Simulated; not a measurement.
```
! title: Stack of 1T-PdTe2 under 1T-SrCl2, shifted by a third of the diagonal in a perpendicular field
! method: plane-wave DFT, PBE-D3(BJ), built-in PAW (and 5 further levels or steps)
! program: unnamed code
! settings of one run: cutoff 420 eV, 12×12×1 k-mesh, smearing width 0.02585 eV, 2 layers, stack of 1T-PdTe2 under 1T-SrCl2, shifted by a third of the diagonal, PAW set soft 2
! cost: 12 runs, 7.3 min in all on 4 threads of AMD EPYC 9R14 (Zen 4), shared host (the runs of this entry)
! notes: The program’s warnings: xc potential rough in thin density. Semilocal functionals give gaps that are too small, and excitons are not included. The field series itself is without spin-orbit coupling.
! gap without field: 0.330 eV
! ionisation energy, upper face: 4.73 eV
! electron affinity, upper face: 4.40 eV
! equivalent conductor thickness, atoms held: 9.15 Å
! equivalent conductor thickness, atoms relaxed: 9.80 Å
! largest split over 2k that stays linear in k at 0.3 V/Å: 0.369 eV Å
CELL_PARAMETERS angstrom
4.11343 0.00000 0.00000
-2.05672 3.56234 0.00000
0.00000 0.00000 26.86120
ATOMIC_POSITIONS crystal
Te 0.66667 0.33333 0.33506
Pd 0.00000 0.00000 0.38444
Te 0.33333 0.66667 0.43342
Cl 0.00000 0.00000 0.54836
Sr 0.33333 0.66667 0.60639
Cl 0.66667 0.33333 0.66494
```

[Logs are printed without paths, hosts, clocks, repeated set-up lines and the standing remarks that a program may print on its own settings, such as how far it seeks lower states.]

[Hosts, paths, dates, database ids (printed as entryN), source tags and the programs' standing remarks are cut or masked in the printed files.]

[Maps of the electrostatic potential energy from the program leave out the sawtooth potential of an applied field or a dipole correction, so their vacuum need not be flat; planar profiles and work functions include it.]
